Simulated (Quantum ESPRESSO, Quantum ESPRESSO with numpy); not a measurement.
# Band extrema and thermoelectric coefficients of Sr2SeO (invented, started as alpha-NaFeO2), part 6 of 7

How do electrons and holes move in Sr2SeO (invented, started as alpha-NaFeO2)? Find the band edges, their curvature and the transport coefficients against doping.

Quantum ESPRESSO 7.5; DFT PBEsol, scalar-relativistic, plane waves, GBRV ultrasoft pseudopotentials.

So far, gap on the ground-state mesh (eV): step 2 (a first look on a coarse mesh) 1.99; step 3 (relaxation) 1.81. The relaxed cell has a = 3.965, c = 19.930 Å (conventional setting).

**7. Curvature at the band edges**

The curvature is taken from levels at small steps around each extremum, in 13 directions and at two step lengths.

Contents of bands.in:

```
 &control
  verbosity = 'high'
    calculation='bands',
    prefix='x',
    outdir='./tmp',
    pseudo_dir='./pseudo',
 /
 &system
  nbnd = 26
    ibrav=0,
    nat=4,
    ntyp=3,
    ecutwfc=45.0,
    ecutrho=270.0,
    occupations='fixed',
 /
 &electrons
  diago_full_acc = .true.
  diago_thr_init = 1.0d-9
    conv_thr=1.0d-12,
    mixing_beta=0.7,
    electron_maxstep=100,
 /
ATOMIC_SPECIES
 O      15.9990  O.upf
 Se     78.9710  Se.upf
 Sr     87.6200  Sr.upf
CELL_PARAMETERS angstrom
     1.982431184    1.144557177    6.643391645
    -1.982431184    1.144557177    6.643391645
     0.000000000   -2.289114355    6.643391645
ATOMIC_POSITIONS crystal
 O      0.000000000   0.000000000   0.000000000
 Se     0.500000000   0.500000000   0.500000000
 Sr     0.263458745   0.263458745   0.263458745
 Sr     0.736541255   0.736541255   0.736541255
K_POINTS crystal
 159
   0.000000000 -0.500000000 -0.500000000 1
   0.012620549 -0.512620549 -0.500000000 1
   0.007286477 -0.492713523 -0.514572955 1
   0.042293145 -0.457706855 -0.457706855 1
   0.014076393 -0.503771758 -0.510304635 1
   0.003771758 -0.514076393 -0.489695365 1
   0.038829845 -0.479018306 -0.470094231 1
  -0.020981694 -0.538829845 -0.529905769 1
      [... 151 more points cut here ...]
```

Launch:

```sh
OMP_NUM_THREADS=1 mpirun -n 4 pw.x -nk 4 -in bands.in > bands.out
```

The log of the run:

```text
[banner, memory and clock lines left out]
Program PWSCF v.7.5

     Atomic positions and unit cell read from directory:
     ./tmp/x.save/

     Message from routine setup:
     using ibrav=0 with symmetry is DISCOURAGED, use correct ibrav instead

     G-vector sticks info

     bravais-lattice index     =            0
     lattice parameter (alat)  =      13.2786  a.u.
     unit-cell volume          =     610.3421 (a.u.)^3
     number of atoms/cell      =            4
     number of atomic types    =            3
     number of electrons       =        32.00
     number of Kohn-Sham states=           26
     kinetic-energy cutoff     =      45.0000  Ry
     charge density cutoff     =     270.0000  Ry
     Exchange-correlation= SLA  PW   PSX  PSC
                           (   1   4  10   8   0   0   0)

     celldm(1)=  13.278563  celldm(2)=   0.000000  celldm(3)=   0.000000
     celldm(4)=   0.000000  celldm(5)=   0.000000  celldm(6)=   0.000000

     crystal axes: (cart. coord. in units of alat)
               a(1) = (   0.282128   0.162887   0.945448 )
               a(2) = (  -0.282128   0.162887   0.945448 )
               a(3) = (   0.000000  -0.325773   0.945448 )

     reciprocal axes: (cart. coord. in units 2 pi/alat)
               b(1) = (  1.772246  1.023207  0.352567 )
               b(2) = ( -1.772246  1.023207  0.352567 )
               b(3) = (  0.000000 -2.046414  0.352567 )

     PseudoPot. # 1 for O  read from file:
     ./pseudo/O.upf
     Pseudo is Ultrasoft + core correction, Zval =  6.0
     Using radial grid of  737 points,  5 beta functions with:
                l(1) =   0
                l(2) =   0
                l(3) =   1
                l(4) =   1
                l(5) =   2
     Q(r) pseudized with  8 coefficients,  rinner =    0.900   0.900   0.900
                                                       0.900   0.900

     PseudoPot. # 2 for Se read from file:
     ./pseudo/Se.upf
     Pseudo is Ultrasoft + core correction, Zval =  6.0
     Using radial grid of  877 points,  6 beta functions with:
                l(1) =   0
                l(2) =   0
                l(3) =   1
                l(4) =   1
                l(5) =   2
                l(6) =   2
     Q(r) pseudized with  8 coefficients,  rinner =    1.300   1.300   1.300
                                                       1.300   1.300

     PseudoPot. # 3 for Sr read from file:
     ./pseudo/Sr.upf
     Pseudo is Ultrasoft + core correction, Zval = 10.0
     Using radial grid of  883 points,  6 beta functions with:
                l(1) =   0
                l(2) =   0
                l(3) =   1
                l(4) =   1
                l(5) =   2
                l(6) =   2
     Q(r) pseudized with  6 coefficients,  rinner =    1.400   1.400   1.400
                                                       1.400   1.400

     atomic species   valence    mass     pseudopotential
     O                 6.00    15.99900     O ( 1.00)
     Se                6.00    78.97100     Se( 1.00)
     Sr               10.00    87.62000     Sr( 1.00)

     12 Sym. Ops., with inversion, found

   Cartesian axes

     site n.     atom                  positions (alat units)
         1        O      tau(   1) = (   0.0000000   0.0000000   0.0000000  )
         2        Se     tau(   2) = (   0.0000000  -0.0000000   1.4181720  )
         3        Sr     tau(   3) = (   0.0000000  -0.0000000   0.7472596  )
         4        Sr     tau(   4) = (   0.0000000  -0.0000000   2.0890843  )

   Crystallographic axes

     site n.     atom                  positions (cryst. coord.)
         1        O      tau(   1) = (  0.0000000  0.0000000  0.0000000  )
         2        Se     tau(   2) = (  0.5000000  0.5000000  0.5000000  )
         3        Sr     tau(   3) = (  0.2634587  0.2634587  0.2634587  )
         4        Sr     tau(   4) = (  0.7365413  0.7365413  0.7365413  )

     number of k points=   159
                       cart. coord. in units 2pi/alat
        k(    1) = (   0.8861232   0.5116035  -0.3525666), wk =   0.0125786
        k(    2) = (   0.9308567   0.5116035  -0.3525666), wk =   0.0125786
        k(    3) = (   0.8861232   0.5563369  -0.3525666), wk =   0.0125786
        k(    4) = (   0.8861232   0.5116035  -0.3078331), wk =   0.0125786
        k(    5) = (   0.9177545   0.5432348  -0.3525666), wk =   0.0125786
        k(    6) = (   0.9177545   0.4799721  -0.3525666), wk =   0.0125786
        [...]

                       cryst. coord.
        k(    1) = (   0.0000000  -0.5000000  -0.5000000), wk =   0.0125786
        k(    2) = (   0.0126205  -0.5126205  -0.5000000), wk =   0.0125786
        k(    3) = (   0.0072865  -0.4927135  -0.5145730), wk =   0.0125786
        k(    4) = (   0.0422931  -0.4577069  -0.4577069), wk =   0.0125786
        k(    5) = (   0.0140764  -0.5037718  -0.5103046), wk =   0.0125786
        k(    6) = (   0.0037718  -0.5140764  -0.4896954), wk =   0.0125786
        [...]

     Dense  grid:    45689 G-vectors     FFT dimensions: (  72,  72,  72)

     Smooth grid:    24773 G-vectors     FFT dimensions: (  60,  60,  60)

     Dynamical RAM for                 wfc:       1.23 MB

     Dynamical RAM for     wfc (w. buffer):       1.23 MB

     Dynamical RAM for           str. fact:       2.09 MB

     Dynamical RAM for           local pot:       0.00 MB

     Dynamical RAM for          nlocal pot:       3.18 MB

     Dynamical RAM for                qrad:       3.96 MB

     Dynamical RAM for          rho,v,vnew:      10.63 MB

     Dynamical RAM for           G-vectors:       2.80 MB

     Dynamical RAM for          h,s,v(r/c):       0.12 MB

     Dynamical RAM for          <psi|beta>:       0.03 MB

     Dynamical RAM for                 psi:       2.47 MB

     Dynamical RAM for                hpsi:       2.47 MB

     Dynamical RAM for                spsi:       2.47 MB

     Dynamical RAM for      wfcinit/wfcrot:       2.48 MB

     Dynamical RAM for           addusdens:      33.29 MB

     Check: negative core charge=   -0.000001

     The potential is recalculated from file :
     ./tmp/x.save/charge-density

     negative rho (up, down):  1.318E-01 0.000E+00
     Starting wfcs are   34 randomized atomic wfcs

     Band Structure Calculation
     Davidson diagonalization with overlap

     Computing kpt #:     1  of    40 on this pool

     Computing kpt #:     2  of    40 on this pool

     Computing kpt #:     3  of    40 on this pool

     Computing kpt #:     4  of    40 on this pool

     Computing kpt #:     5  of    40 on this pool

     Computing kpt #:     6  of    40 on this pool

     Computing kpt #:     7  of    40 on this pool

     Computing kpt #:     8  of    40 on this pool

     Computing kpt #:     9  of    40 on this pool

     Computing kpt #:    10  of    40 on this pool

     Computing kpt #:    11  of    40 on this pool

     Computing kpt #:    12  of    40 on this pool

     Computing kpt #:    13  of    40 on this pool

     Computing kpt #:    14  of    40 on this pool

     Computing kpt #:    15  of    40 on this pool

     Computing kpt #:    16  of    40 on this pool

[...]
Computing kpt #:    33  of    40 on this pool

     Computing kpt #:    34  of    40 on this pool

     Computing kpt #:    35  of    40 on this pool

     Computing kpt #:    36  of    40 on this pool

     Computing kpt #:    37  of    40 on this pool

     Computing kpt #:    38  of    40 on this pool

     Computing kpt #:    39  of    40 on this pool

     Computing kpt #:    40  of    40 on this pool

     ethr =  1.00E-09,  avg # of iterations = 35.6

     End of band structure calculation

          k = 0.8861 0.5116-0.3526 (  3108 PWs)   bands (ev):

   -26.1328 -26.1091  -9.4835  -8.5864  -8.2768  -8.2309  -8.1087  -8.0799
    -7.3703  -3.2882   4.3883   5.6040   5.6818   5.7935   6.4813   7.0603
     9.4312  12.7325  12.8141  13.4274  14.2251  14.2982  14.3608  14.8428
    15.9735  16.1749

          k = 0.9309 0.5116-0.3526 (  3115 PWs)   bands (ev):

   -26.1331 -26.1090  -9.4819  -8.5863  -8.2778  -8.2313  -8.1083  -8.0801
    -7.3682  -3.2896   4.3963   5.6047   5.6822   5.7931   6.4762   7.0554
     9.4431  12.6917  12.8354  13.4302  14.2169  14.2723  14.3823  14.8458
    15.9577  16.1528

          k = 0.8861 0.5563-0.3526 (  3115 PWs)   bands (ev):

   -26.1328 -26.1091  -9.4821  -8.5859  -8.2810  -8.2307  -8.1081  -8.0811
    -7.3674  -3.2887   4.3954   5.6047   5.6839   5.7933   6.4763   7.0444
     9.4493  12.7097  12.8207  13.4390  14.2065  14.3043  14.3732  14.8509
    15.9416  16.1632

          k = 0.8861 0.5116-0.3078 (  3118 PWs)   bands (ev):

   -26.1328 -26.1091  -9.4827  -8.5859  -8.2764  -8.2329  -8.1097  -8.0802
    -7.3686  -3.2884   4.3949   5.6055   5.6796   5.7932   6.4726   7.0585
     9.4435  12.6708  12.8467  13.4444  14.2007  14.2353  14.4313  14.8745
    15.9671  16.1575

     [... levels at further points cut ...]
          k = 0.0194-0.0194-0.0194 (  3071 PWs)   bands (ev):

   -26.1908 -26.1146  -9.4002  -8.1268  -8.1256  -8.0690  -8.0501  -8.0471
    -7.5656  -3.5976   4.4043   5.5099   5.5103   6.7892   7.6476   7.6570
     9.9327  11.8045  11.8210  11.8250  12.6334  13.2518  13.2603  13.7615
    14.4593  14.4787

     XML data file, pseudopotentials, collected wavefunctions
```

Wall time 99 s (4 MPI ranks of Arm Neoverse V2, shared host); peak memory 0.11 GiB.

This step gave:

```
gap                             : 1.772 eV
least direct gap at the extrema : 2.262 eV
```

Principal masses from central differences at 0.008 and 0.03 1/Å; none where several bands meet, where no mass tensor could be fitted or where the gap at the point is too small for a parabola; 0.04 and 0.08 1/Å away from Γ, extrapolated to zero step, since the plane-wave count jumps with k. Band extrema:

```
      band  point  k1    k2   k3  valleys in the zone  degeneracy  E - E_VBM (eV)  direct gap there (eV)  m1 (m_e)  m2 (m_e)  m3 (m_e)  DOS mass of one valley (m_e)  conductivity mass (m_e)  non-parabolicity (1/eV)
conduction      F   0  -0.5  0.5                    3           1           1.772                  2.371     0.284     0.366      1.36                         0.521                     0.43                        -
conduction      Γ   0     0    0                    1           1           2.262                  2.262      0.25     0.335     0.335                         0.304                    0.301                        -
   valence      Γ   0     0    0                    1           2               0                  2.262         -         -         -                             -                        -                        -
```

Cartesian directions of the cell. Directional masses, by row:

```csv
band,point,branch from the edge,offset from the edge (eV),m along 100 (m_e),m along 010 (m_e),m along 001 (m_e),m along 110 (m_e),m along 101 (m_e),m along 011 (m_e),m along 111 (m_e)
conduction,F,1,0,0.511,0.334,0.492,0.635,0.855,0.491,1.16
conduction,Γ,1,0,0.335,0.335,0.25,0.335,0.286,0.286,0.301
valence,Γ,1,0,1.16,1.16,1.52,1.16,1.37,0.99,1.62
valence,Γ,2,0,0.223,0.223,1.52,0.223,0.384,0.431,0.295
```

The band alignment (eV, zero at the valence-band maximum):

```csv
,energy (eV)
conduction F,1.77
conduction Γ,2.26
valence Γ,0.00
valence Γ,0.00
```

The refined gap is 1.772 eV, 43 meV under the value on the ground-state mesh, which misses an extremum.

**8. Boltzmann transport at constant relaxation time**

Boltzmann transport with one relaxation time: doping only moves the chemical potential, and τ drops out of the Seebeck and Hall coefficients.

This step: DFT PBEsol, scalar-relativistic, plane waves, GBRV ultrasoft pseudopotentials (Quantum ESPRESSO with numpy post-processing).

Numbers from this step:

- hole density-of-states mass at 300 K: 1.58 m_e, all valleys
- electron density-of-states mass at 300 K: 1.1 m_e, all valleys; rough where light
- gap used: 1.772 eV

[end of part 6 of 7]

[Launcher and loader lines and one remark on files are left out of these logs.]

[Logs are printed without paths, hosts, clocks, repeated set-up lines and the standing remarks that a program may print on its own settings, such as how far it seeks lower states.]

[Hosts, paths, dates, database ids (printed as entryN), source tags and the programs' standing remarks are cut or masked in the printed files.]
